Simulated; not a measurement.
```cif
data_lumn2pb2
_symmetry_space_group_name_H-M 'I4/mmm'
_symmetry_Int_Tables_number 139
_cell_length_a 4.0178
_cell_length_b 4.0178
_cell_length_c 12.8103
_cell_angle_alpha 90.000
_cell_angle_beta 90.000
_cell_angle_gamma 90.000
_cell_volume 206.79
loop_
_atom_site_label
_atom_site_type_symbol
_atom_site_symmetry_multiplicity
_atom_site_Wyckoff_symbol
_atom_site_fract_x
_atom_site_fract_y
_atom_site_fract_z
_atom_site_occupancy
Pb1 Pb 4 e 0.50000 0.50000 0.11613 1
Lu1 Lu 2 a 0.00000 0.00000 0.00000 1
Mn1 Mn 4 d 0.50000 0.00000 0.25000 1
_calc_subject 'LuMn2Pb2: relaxing a made-up structure'
_calc_method 'DFT, PBEsol, plane-wave PAW, files of the set soft_1, scalar-relativistic, ferromagnetic start, cell and ions relaxed at zero pressure; PAW set soft_1'
_calc_program 'unnamed code'
_calc_settings 'cutoff 420 eV, 9×9×9 k-mesh, Fermi-Dirac occupations, smearing width 0.05 eV, collinear spin, PAW set soft 1, starting moments 0 0 0 4 4 μB'
_calc_cost '1 run, 3.3 min in all on 4 threads of AMD EPYC 7B13 (Zen 3), shared host (the runs of this entry)'
_calc_notes 'In doubt: warnings of the run leave room for a lower electronic state, so energies may not be the lowest and differences between runs may mislead. The run is spin-polarised, with a total moment of 4.89 μB a cell (absolute 6.07). The program’s warnings: other magnetic order. Spin-orbit coupling is left out, which can matter for elements this heavy. The program estimates, without running it, that another magnetic order lies lower than the one relaxed here.'
_calc_space_group_relaxed 'I4/mmm'
_calc_conventional_cell 'a = 4.018, b = 4.018, c = 12.810 Å; α = 90.0°, β = 90.0°, γ = 90.0°'
_calc_volume_per_atom '20.68 Å³ (guess 21.71)'
_calc_total_moment '4.89 μB in the cell of 5 atoms'
```

[Logs are printed without paths, hosts, clocks, repeated set-up lines and the standing remarks that a program may print on its own settings, such as how far it seeks lower states.]

[Hosts, paths, dates, database ids (printed as entryN), source tags and the programs' standing remarks are cut or masked in the printed files.]
